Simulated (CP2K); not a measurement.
# Core excitations of methyl isocyanide

Where do the core excitations of methyl isocyanide lie (N K and C K edges), and which settings decide that?

Method: linear-response TDDFT with core-valence separation, all-electron GAPW, in CP2K 2026.2.

## 1. The starting structure

Bond lengths: C1–N2 1.426 Å, N2–C3 1.171 Å, C1–H4 1.093 Å, C1–H5 1.093 Å, C1–H6 1.093 Å. Angles: C1–N2–C3 180.0°, N2–C1–H4 109.8°, N2–C1–H5 109.8°, N2–C1–H6 109.8°, H4–C1–H5 109.1°, H4–C1–H6 109.1°, H5–C1–H6 109.1°.

## 2. Relaxing the start structure

The start structure is a rough guess, built from the bonding pattern.

run.inp reads:

```
&GLOBAL
  PROJECT mol
  RUN_TYPE GEO_OPT
  PRINT_LEVEL LOW
  PREFERRED_DIAG_LIBRARY SCALAPACK
&END GLOBAL
&MOTION
  &GEO_OPT
    OPTIMIZER BFGS
    MAX_ITER 60
    MAX_FORCE 6.0E-4
    MAX_DR 6.0E-3
    RMS_DR 3.0E-3
  &END GEO_OPT
&END MOTION
&FORCE_EVAL
  &DFT
    BASIS_SET_FILE_NAME BASIS_MOLOPT_UZH
    POTENTIAL_FILE_NAME POTENTIAL_UZH
    CHARGE 0
    &MGRID
      CUTOFF 320
      REL_CUTOFF 40
    &END MGRID
    &SCF
      EPS_SCF 1.0E-6
      MAX_SCF 60
    &END SCF
    &XC
      &XC_FUNCTIONAL PBE
      &END XC_FUNCTIONAL
    &END XC
  &END DFT
  &SUBSYS
    &CELL
      ABC 10 10 10
      PERIODIC XYZ
    &END CELL
    &TOPOLOGY
      &CENTER_COORDINATES
      &END CENTER_COORDINATES
    &END TOPOLOGY
    &COORD
      C    -0.484800    0.007700   -0.010700
      N     0.940500   -0.015000    0.020700
      C     2.111200   -0.033600    0.046500
      H    -0.850400   -0.693800   -0.765500
      H    -0.882000   -0.279200    0.966800
      H    -0.834400    1.013800   -0.257900
    &END COORD
    &KIND C
      BASIS_SET TZV2P-MOLOPT-PBE-GTH-q4
      POTENTIAL GTH-PBE-q4
    &END KIND
    &KIND N
      BASIS_SET TZV2P-MOLOPT-PBE-GTH-q5
      POTENTIAL GTH-PBE-q5
    &END KIND
    &KIND H
      BASIS_SET TZV2P-MOLOPT-PBE-GTH-q1
      POTENTIAL GTH-PBE-q1
    &END KIND
  &END SUBSYS
&END FORCE_EVAL
```

The run is started by

```console
$ OMP_NUM_THREADS=2 cp2k.psmp -i run.inp -o run.out
```

Numbers of over 12 decimals in the logs are rounded to 6 here.

Output:

```text
 [... set-up and first SCF ...]
    15 DIIS/Diag.  0.23E-06    0.3     0.00000012       -23.0439807007 -2.42E-12
  *** SCF run converged in    15 steps ***
  Electronic density on regular grids:        -15.9999999999        0.0000000001
  Core density on regular grids:               15.9999999989       -0.0000000011
  Total charge density on r-space grids:       -0.0000000010
  Total charge density g-space grids:          -0.0000000010
  Overlap energy of the core charge distribution:               5.82062e-06
[...]
Total charge density on r-space grids:       -0.0000000004
  Total charge density g-space grids:          -0.0000000004
  Overlap energy of the core charge distribution:               4.71713e-06
  Self energy of the core charge distribution:                -55.729854
  Core Hamiltonian energy:                                     16.899724
  Hartree energy:                                              22.746640
  Exchange-correlation energy:                                 -6.960835
  Total energy:                                               -23.044320
 ENERGY| Total FORCE_EVAL ( QS ) energy [hartree]            -23.044320
```

Elapsed: 39 s, on 2 threads of Arm Neoverse V2, shared host; peak memory 0.58 GiB; 72 s of CPU time.

The optimisation converged. Bond lengths (Å): C1–N2 1.422, N2–C3 1.181, C–H 1.097.

## 3. N K edge, PBEh(45%), aug-cc-pVTZ

One atom of each bonding pattern is excited: N2 (bonded to 2 C).

run.inp reads:

```
&GLOBAL
  PROJECT mol
  RUN_TYPE ENERGY
  PRINT_LEVEL LOW
  PREFERRED_DIAG_LIBRARY SCALAPACK
&END GLOBAL
&FORCE_EVAL
  &DFT
    BASIS_SET_FILE_NAME EMSL_BASIS_SETS
    POTENTIAL_FILE_NAME POTENTIAL
    AUTO_BASIS RI_XAS MEDIUM
    CHARGE 0
    &MGRID
      CUTOFF 300
      REL_CUTOFF 50
      NGRIDS 5
    &END MGRID
    &QS
      METHOD GAPW
    &END QS
    &POISSON
      PERIODIC NONE
      PSOLVER WAVELET
    &END POISSON
    &SCF
      SCF_GUESS ATOMIC
      EPS_SCF 1.0E-07
      MAX_SCF 60
    &END SCF
    &XC
      &XC_FUNCTIONAL
        &HYB_GGA_XC_PBEH
          _BETA 0.45
        &END HYB_GGA_XC_PBEH
      &END XC_FUNCTIONAL
      &HF
        FRACTION 0.45
        &MEMORY
          MAX_MEMORY 3600
        &END MEMORY
      &END HF
    &END XC
    &XAS_TDP
      &DONOR_STATES
        DEFINE_EXCITED BY_INDEX
        ATOM_LIST 2
        STATE_TYPES 1s
        N_SEARCH 3
        LOCALIZE
      &END DONOR_STATES
      TAMM_DANCOFF T
      N_EXCITED 30
      GRID N 150 200
      &KERNEL
        RI_REGION 3
        &XC_FUNCTIONAL
          &HYB_GGA_XC_PBEH
            _BETA 0.45
          &END HYB_GGA_XC_PBEH
        &END XC_FUNCTIONAL
        &EXACT_EXCHANGE
          FRACTION 0.45
        &END EXACT_EXCHANGE
      &END KERNEL
    &END XAS_TDP
    &LOCALIZE
    &END LOCALIZE
  &END DFT
  &SUBSYS
    &CELL
      ABC 11 11 11
      PERIODIC NONE
    &END CELL
    &TOPOLOGY
      &CENTER_COORDINATES
      &END CENTER_COORDINATES
    &END TOPOLOGY
    &COORD
      C    -0.484129    0.007058   -0.001811
      N     0.937717   -0.009070    0.008259
      C     2.118518   -0.032797    0.009679
      H    -0.858534   -0.697918   -0.755036
      H    -0.869492   -0.282339    0.984137
      H    -0.844080    1.015067   -0.245228
    &END COORD
    &KIND C
      BASIS_SET aug-cc-pVTZ
      POTENTIAL ALL
    &END KIND
    &KIND N
      BASIS_SET aug-cc-pVTZ
      POTENTIAL ALL
    &END KIND
    &KIND H
      BASIS_SET aug-cc-pVTZ
      POTENTIAL ALL
    &END KIND
  &END SUBSYS
&END FORCE_EVAL
```

Output:

```text
[banner, memory and clock lines left out]
 [... set-up lines ...]
 [... banner ...]
 TOTAL NUMBERS AND MAXIMUM NUMBERS
  Total number of            - Atomic kinds:                                   3
                             - Atoms:                                          6
                             - Shell sets:                                    66
                             - Shells:                                        69
                             - Primitive Cartesian functions:                 99
                             - Cartesian basis functions:                    240
                             - Spherical basis functions:                    207
  Maximum angular momentum of the orbital basis functions:                     3
 SCF PARAMETERS         Density guess:                                    ATOMIC
                        max_scf:                                              60
                        max_scf_history:                                       0
                        max_diis:                                              4
                        eps_scf:                                        1.00E-07
                        eps_scf_history:                                0.00E+00
                        eps_diis:                                       1.00E-01
                        eps_eigval:                                     1.00E-05
                        level_shift [a.u.]:                             0.000000
                        Mixing method:                           DIRECT_P_MIXING
                        No outer SCF
 Extrapolation method: initial_guess
 Number of electrons:                                                         22
 Number of occupied orbitals:                                                 11
 Number of molecular orbitals:                                                11
 Number of orbital functions:                                                207
 Number of independent orbital functions:                                    207
 SCF WAVEFUNCTION OPTIMIZATION
  Step     Update method      Time    Convergence         Total energy    Change
     1 P_Mix/Diag. 0.40E+00   12.2     0.23009795      -133.1114061687 -1.33E+02
     2 P_Mix/Diag. 0.40E+00    1.9     0.14988440      -132.8145960688  2.97E-01
     3 P_Mix/Diag. 0.40E+00    1.9     0.10197569      -132.6958439101  1.19E-01
     4 P_Mix/Diag. 0.40E+00    1.9     0.06742923      -132.6473287248  4.85E-02
     5 DIIS/Diag.  0.77E-02    1.9     0.04868006      -132.6267244707  2.06E-02
     6 DIIS/Diag.  0.21E-02    1.9     0.00110983      -132.6084602763  1.83E-02
     7 DIIS/Diag.  0.14E-02    1.9     0.00031095      -132.6084661762 -5.90E-06
     8 DIIS/Diag.  0.15E-02    1.9     0.00016497      -132.6084660512  1.25E-07
     9 DIIS/Diag.  0.98E-04    1.9     0.00003242      -132.6084668589 -8.08E-07
    10 DIIS/Diag.  0.33E-04    1.9     0.00000883      -132.6084668642 -5.33E-09
    11 DIIS/Diag.  0.16E-04    1.9     0.00000232      -132.6084668648 -5.35E-10
    12 DIIS/Diag.  0.15E-05    1.9     0.00000044      -132.6084668649 -1.14E-10
    13 DIIS/Diag.  0.13E-05    1.9     0.00000026      -132.6084668649 -2.76E-12
    14 DIIS/Diag.  0.61E-06    1.9     0.00000006      -132.6084668649 -3.69E-13
  *** SCF run converged in    14 steps ***
  Electronic density on regular grids:        -16.4788615911        5.5211384089
  Core density on regular grids:               22.0000000000       -0.0000000000
  Hard and soft densities (Lebedev):         -127.8208044107     -122.2996667873
  Total Rho_soft + Rho1_hard - Rho1_soft      -21.9999992145
  Total charge density (r-space):               0.0000007855
  Total Rho_soft + Rho0_soft (g-space):         0.0000007500
  Overlap energy of the core charge distribution:               1.80374e-05
  Self energy of the core charge distribution:               -110.256492
  Core Hamiltonian energy:                                    -20.787243
  Hartree energy:                                              41.859796
  Exchange-correlation energy:                                 -4.283109
  Hartree-Fock Exchange energy:                                -8.071540
  GAPW| Exc from hard and soft atomic rho1:                    -6.257232
  GAPW| local Eh = 1 center integrals:                        -24.812665
  Total energy:                                              -132.608467
  !===========================================================================!
  !                              XAS TDP                                      !
  !    Starting TDDFPT driven X-rays absorption spectroscopy calculations     !
  !===========================================================================!
  # Create and initialize the XAS_TDP environment
 LOCALIZE| The spread relative to a set of orbitals is computed
 LOCALIZE| Orbitals to be localized: Those with index between          1 and        3
 LOCALIZE| Spread defined by the Berry phase operator
 LOCALIZE| Optimal unitary transformation generated by Jacobi algorithm
  XAS_TDP| Reference calculation: Restricted Closed-Shell Kohn-Sham
  XAS_TDP| Tamm-Dancoff Approximation (TDA): On
  XAS_TDP| Transition Dipole Representation: VELOCITY
  XAS_TDP| EPS_PGF_XAS: 1.0E-05 (= EPS_PGF_ORB)
  XAS_TDP| EPS_FILTER: 1.0E-10
  XAS_TDP| Radial Grid(s) Info: Kind,  na,  nr
                                   N, 150, 200
  XAS_TDP| RI Region's Radius:  3.00 Ang
  XAS_TDP| XC Kernel Functional(s) used for the kernel:
 [... set-up lines ...]
  XAS_TDP| Exact Exchange Kernel: Yes
  EXACT_EXCHANGE| Scale: 0.450
  EXACT_EXCHANGE| Potential : Coulomb
  EXACT_EXCHANGE| EPS_SCREENING: 1.0E-08
  XAS_TDP| Overlap matrix occupation:  1.00
  # Localizing core orbitals for better identification
    Spread Functional     sum_in -w_i ln(|z_in|^2)    sum_in w_i(1-|z_in|^2)
                          sum_in w_i(1-|z_in|^2)/n
    Initial Spread (Berry) :                 0.2680730367        0.2677009368
                                             0.0892336456
    Localization by iterative Jacobi rotation
    Localization  for spin   1 converged in      2 iterations
    Spread Functional     sum_in -w_i ln(|z_in|^2)    sum_in w_i(1-|z_in|^2)
                          sum_in w_i(1-|z_in|^2)/n
    Total Spread (Berry) :                   0.2680555557        0.2676835081
                                             0.0892278360
  # Diagonalize localized MOs wrt the KS matrix in the subspace of each excited
    atom for better donor state identification.
  # Assign the relevant subset of the    3  lowest energy MOs to excited atoms
                    Associated    Associated        Distance to   MO spread (Ang^2)
  Spin  MO index    atom index     atom kind    MO center (Ang)   -w_i ln(|z_ij|^2)
     1         1             2             N          5.500E-05           1.989E-02
  # Integrating the xc kernel on the atomic grids ...
      Excited atom, natoms in RI_REGION:
                 2                    6
  # Computing the RI 3-center Coulomb integrals ...
  # Computing the RI 3-center Exchange integrals for batch    1(/   1) of 1 atoms of kind: N
  # Start of calculations for donor state of type 1s for atom   2 of kind N
    The following localized MO(s) have been associated with the donor state(s)
    based on the overlap with the components of a minimal STO basis:
                                             Spin   MO index     overlap(sum)
                                                1          1          1.00324
    The next best overlap for spin 1 is 0.00000 for MO with index    1
    Mulliken population analysis retricted to the associated MO(s) yields:
                                                  Spin  MO index     charge
                                                     1         1      1.004
    Calculations done:
    First singlet XAS excitation energy (eV):                396.728853
  !===========================================================================!
  !     End of TDDFPT driven X-rays absorption spectroscopy calculations      !
  !===========================================================================!
 ENERGY| Total FORCE_EVAL ( QS ) energy [hartree]           -132.608467
```

The job ended after 43 s (2 threads; peak memory 2.3 GiB; 78 s of CPU time).

207 basis functions. The leading line of an atom is its first one with 35 % of the strongest within 2.5 eV of its lowest line over the strength cut. The first lines with a strength over 0.0015, states within 0.01 eV together:

```csv
atom,energy (eV),states,"strength, one atom"
N2 (bonded to 2 C),396.73,2,0.0836
,400.20,1,0.0097
,401.22,1,0.0050
,401.50,2,0.0025
,401.56,1,0.0022
,402.46,1,0.0019
,403.06,1,0.0024
```

On this uncorrected scale the thresholds (GW2X ionisation energy less its shift, from the run below) lie at N2 401.3 eV; lines above them are discretised continuum.

Broadened with Gaussians of full width 0.5 eV, alike atoms added (oscillator strength per eV; rows of zeros left out):

```
E (eV)    sum
396.25  0.013
396.50  0.088
396.75  0.155
397.00  0.070
397.25  0.008
399.00  0.002
399.25  0.002
399.50  0.001
399.75  0.002
400.00  0.012
400.25  0.018
400.50  0.008
400.75  0.002
401.00  0.006
401.25  0.013
401.50  0.012
401.75  0.006
402.00  0.001
402.25  0.002
402.50  0.004
402.75  0.004
403.00  0.008
403.25  0.020
403.50  0.028
403.75  0.011
404.00  0.002
404.25  0.001
404.50  0.001
405.50  0.001
406.50  0.001
406.75  0.002
407.00  0.001
407.25  0.003
407.50  0.006
407.75  0.005
408.00  0.001
```

## 4. GW2X correction, N K edge

Changed: GW2X switched on. The orbitals of the earlier run with this functional and basis are copied in, so most of the SCF is skipped.

run.inp, as its differences from that of step 3:

```diff
@@ -25,3 +25,3 @@
     &SCF
-      SCF_GUESS ATOMIC
+      SCF_GUESS RESTART
       EPS_SCF 1.0E-07
@@ -64,2 +64,4 @@
       &END KERNEL
+      &GW2X
+      &END GW2X
     &END XAS_TDP
```

Output:

```text
 [... SCF ...]
 Total energy:                                              -132.608467
 [...]
  # Start of calculations for donor state of type 1s for atom   2 of kind N
    The following localized MO(s) have been associated with the donor state(s)
    based on the overlap with the components of a minimal STO basis:
                                             Spin   MO index     overlap(sum)
                                                1          1          1.00324
    The next best overlap for spin 1 is 0.00000 for MO with index    1
    Mulliken population analysis retricted to the associated MO(s) yields:
                                                  Spin  MO index     charge
                                                     1         1      1.004
    - GW2X correction for donor MO with spin  1 and MO index    1:
                             iteration                convergence (eV)
                                     1                       15.348760
                                     2                        3.778130
                                     3                        0.081263
                                     4                        0.000032
      Final GW2X shift for this donor MO (eV):   3.564675
    Calculations done:
    First singlet XAS excitation energy (eV):                400.293520
    Ionization potentials for XPS (GW2X):                    404.840887
  !===========================================================================!
  !     End of TDDFPT driven X-rays absorption spectroscopy calculations      !
  !===========================================================================!
 ENERGY| Total FORCE_EVAL ( QS ) energy [hartree]           -131.933342
```

Elapsed: 20 s, on 2 threads; peak memory 2.5 GiB; 36 s of CPU time.

The closing ENERGY line (-131.933 Ha) differs from the SCF total energy (-132.608 Ha); it is printed after the GW2X step and isn't used here.

Against PBEh(45%) in aug-cc-pVTZ, the leading line moves by +3.56 eV, to 400.29 eV.

```
atom  GW2X shift (eV)  core ionisation energy (eV)  leading line (eV)  term value (eV)
  N2             3.56                       404.84             400.29             4.55
```

## 5. C K edge, PBEh(45%), aug-cc-pVTZ

One atom of each bonding pattern is excited: C1 (bonded to N and 3 H) and C3 (bonded to N).

run.inp, as its differences from that of step 4:

```diff
@@ -45,4 +45,4 @@
         DEFINE_EXCITED BY_INDEX
-        ATOM_LIST 2
-        STATE_TYPES 1s
+        ATOM_LIST 1 3
+        STATE_TYPES 1s 1s
         N_SEARCH 3
@@ -52,3 +52,3 @@
       N_EXCITED 30
-      GRID N 150 200
+      GRID C 150 200
       &KERNEL
@@ -64,4 +64,2 @@
       &END KERNEL
-      &GW2X
-      &END GW2X
     &END XAS_TDP
```

Output:

```text
 [... SCF ...]
 Total energy:                                              -132.608467
 [...]
  # Start of calculations for donor state of type 1s for atom   1 of kind C
    The following localized MO(s) have been associated with the donor state(s)
    based on the overlap with the components of a minimal STO basis:
                                             Spin   MO index     overlap(sum)
                                                1          2          1.00364
[...]
Mulliken population analysis retricted to the associated MO(s) yields:
                                                  Spin  MO index     charge
                                                     1         3      1.024
    Calculations done:
    First singlet XAS excitation energy (eV):                281.270247
  !===========================================================================!
  !     End of TDDFPT driven X-rays absorption spectroscopy calculations      !
  !===========================================================================!
 ENERGY| Total FORCE_EVAL ( QS ) energy [hartree]           -132.608467
```

Run time: 22 s. Hardware: 2 threads; peak memory 2.3 GiB; 40 s of CPU time.

207 basis functions. The leading line of an atom is its first one with 35 % of the strongest within 2.5 eV of its lowest line over the strength cut. The first lines with a strength over 0.0015, states within 0.01 eV together:

| atom | energy (eV) | states | strength, one atom |
| --- | --- | --- | --- |
| C1 (bonded to N and 3 H) | 285.08 | 1 | 0.0033 |
|  | 285.43 | 2 | 0.0344 |
|  | 286.08 | 1 | 0.0271 |
|  | 286.75 | 2 | 0.0161 |
|  | 287.21 | 1 | 0.0261 |
|  | 287.58 | 2 | 0.0137 |
|  | 288.29 | 2 | 0.0222 |
| C3 (bonded to N) | 281.27 | 2 | 0.1444 |
|  | 286.08 | 1 | 0.0039 |
|  | 286.10 | 2 | 0.0063 |
|  | 286.95 | 2 | 0.0056 |
|  | 287.65 | 1 | 0.0020 |
|  | 288.66 | 2 | 0.0019 |
|  | 288.90 | 1 | 0.0130 |

On this uncorrected scale the thresholds (GW2X ionisation energy less its shift, from the run below) lie at C1 287.7 and C3 286.8 eV; lines above them are discretised continuum.

Broadened with Gaussians of full width 0.5 eV, alike atoms added (oscillator strength per eV; rows of zeros left out):

| E (eV) | sum | C1 | C3 |
| --- | --- | --- | --- |
| 280.75 | 0.014 | 0.000 | 0.014 |
| 281.00 | 0.121 | 0.000 | 0.121 |
| 281.25 | 0.268 | 0.000 | 0.268 |
| 281.50 | 0.151 | 0.000 | 0.151 |
| 281.75 | 0.022 | 0.000 | 0.022 |
| 282.00 | 0.001 | 0.000 | 0.001 |
| 284.75 | 0.002 | 0.002 | 0.000 |
| 285.00 | 0.015 | 0.015 | 0.000 |
| 285.25 | 0.050 | 0.050 | 0.000 |
| 285.50 | 0.063 | 0.063 | 0.000 |
| 285.75 | 0.042 | 0.036 | 0.005 |
| 286.00 | 0.067 | 0.049 | 0.017 |
| 286.25 | 0.053 | 0.038 | 0.015 |
| 286.50 | 0.026 | 0.022 | 0.004 |
| 286.75 | 0.042 | 0.035 | 0.007 |
| 287.00 | 0.056 | 0.046 | 0.010 |
| 287.25 | 0.062 | 0.058 | 0.005 |
| 287.50 | 0.048 | 0.044 | 0.004 |
| 287.75 | 0.028 | 0.023 | 0.005 |
| 288.00 | 0.023 | 0.020 | 0.003 |
| 288.25 | 0.046 | 0.044 | 0.002 |
| 288.50 | 0.046 | 0.039 | 0.007 |
| 288.75 | 0.043 | 0.021 | 0.022 |
| 289.00 | 0.029 | 0.006 | 0.023 |
| 289.25 | 0.007 | 0.001 | 0.007 |
| 289.50 | 0.001 | 0.000 | 0.001 |
| 289.75 | 0.002 | 0.001 | 0.001 |
| 290.00 | 0.010 | 0.003 | 0.007 |
| 290.25 | 0.023 | 0.012 | 0.011 |
| 290.50 | 0.034 | 0.028 | 0.006 |
| 290.75 | 0.028 | 0.021 | 0.007 |
| 291.00 | 0.014 | 0.004 | 0.010 |
| 291.25 | 0.004 | 0.000 | 0.004 |
| 291.50 | 0.005 | 0.004 | 0.001 |
| 291.75 | 0.027 | 0.019 | 0.008 |
| 292.00 | 0.043 | 0.023 | 0.021 |
| 292.25 | 0.029 | 0.014 | 0.015 |
| 292.50 | 0.021 | 0.016 | 0.005 |
| 292.75 | 0.034 | 0.018 | 0.016 |
| 293.00 | 0.045 | 0.013 | 0.031 |
| 293.25 | 0.035 | 0.019 | 0.016 |
| 293.50 | 0.044 | 0.041 | 0.004 |

(Continued in part 2 of 3.)

[Banner, clock and machine lines of the logs are left out without a mark of their own.]

[Logs are printed without paths, hosts, clocks, repeated set-up lines and the standing remarks that a program may print on its own settings, such as how far it seeks lower states.]

[Hosts, paths, dates, database ids (printed as entryN), source tags and the programs' standing remarks are cut or masked in the printed files.]
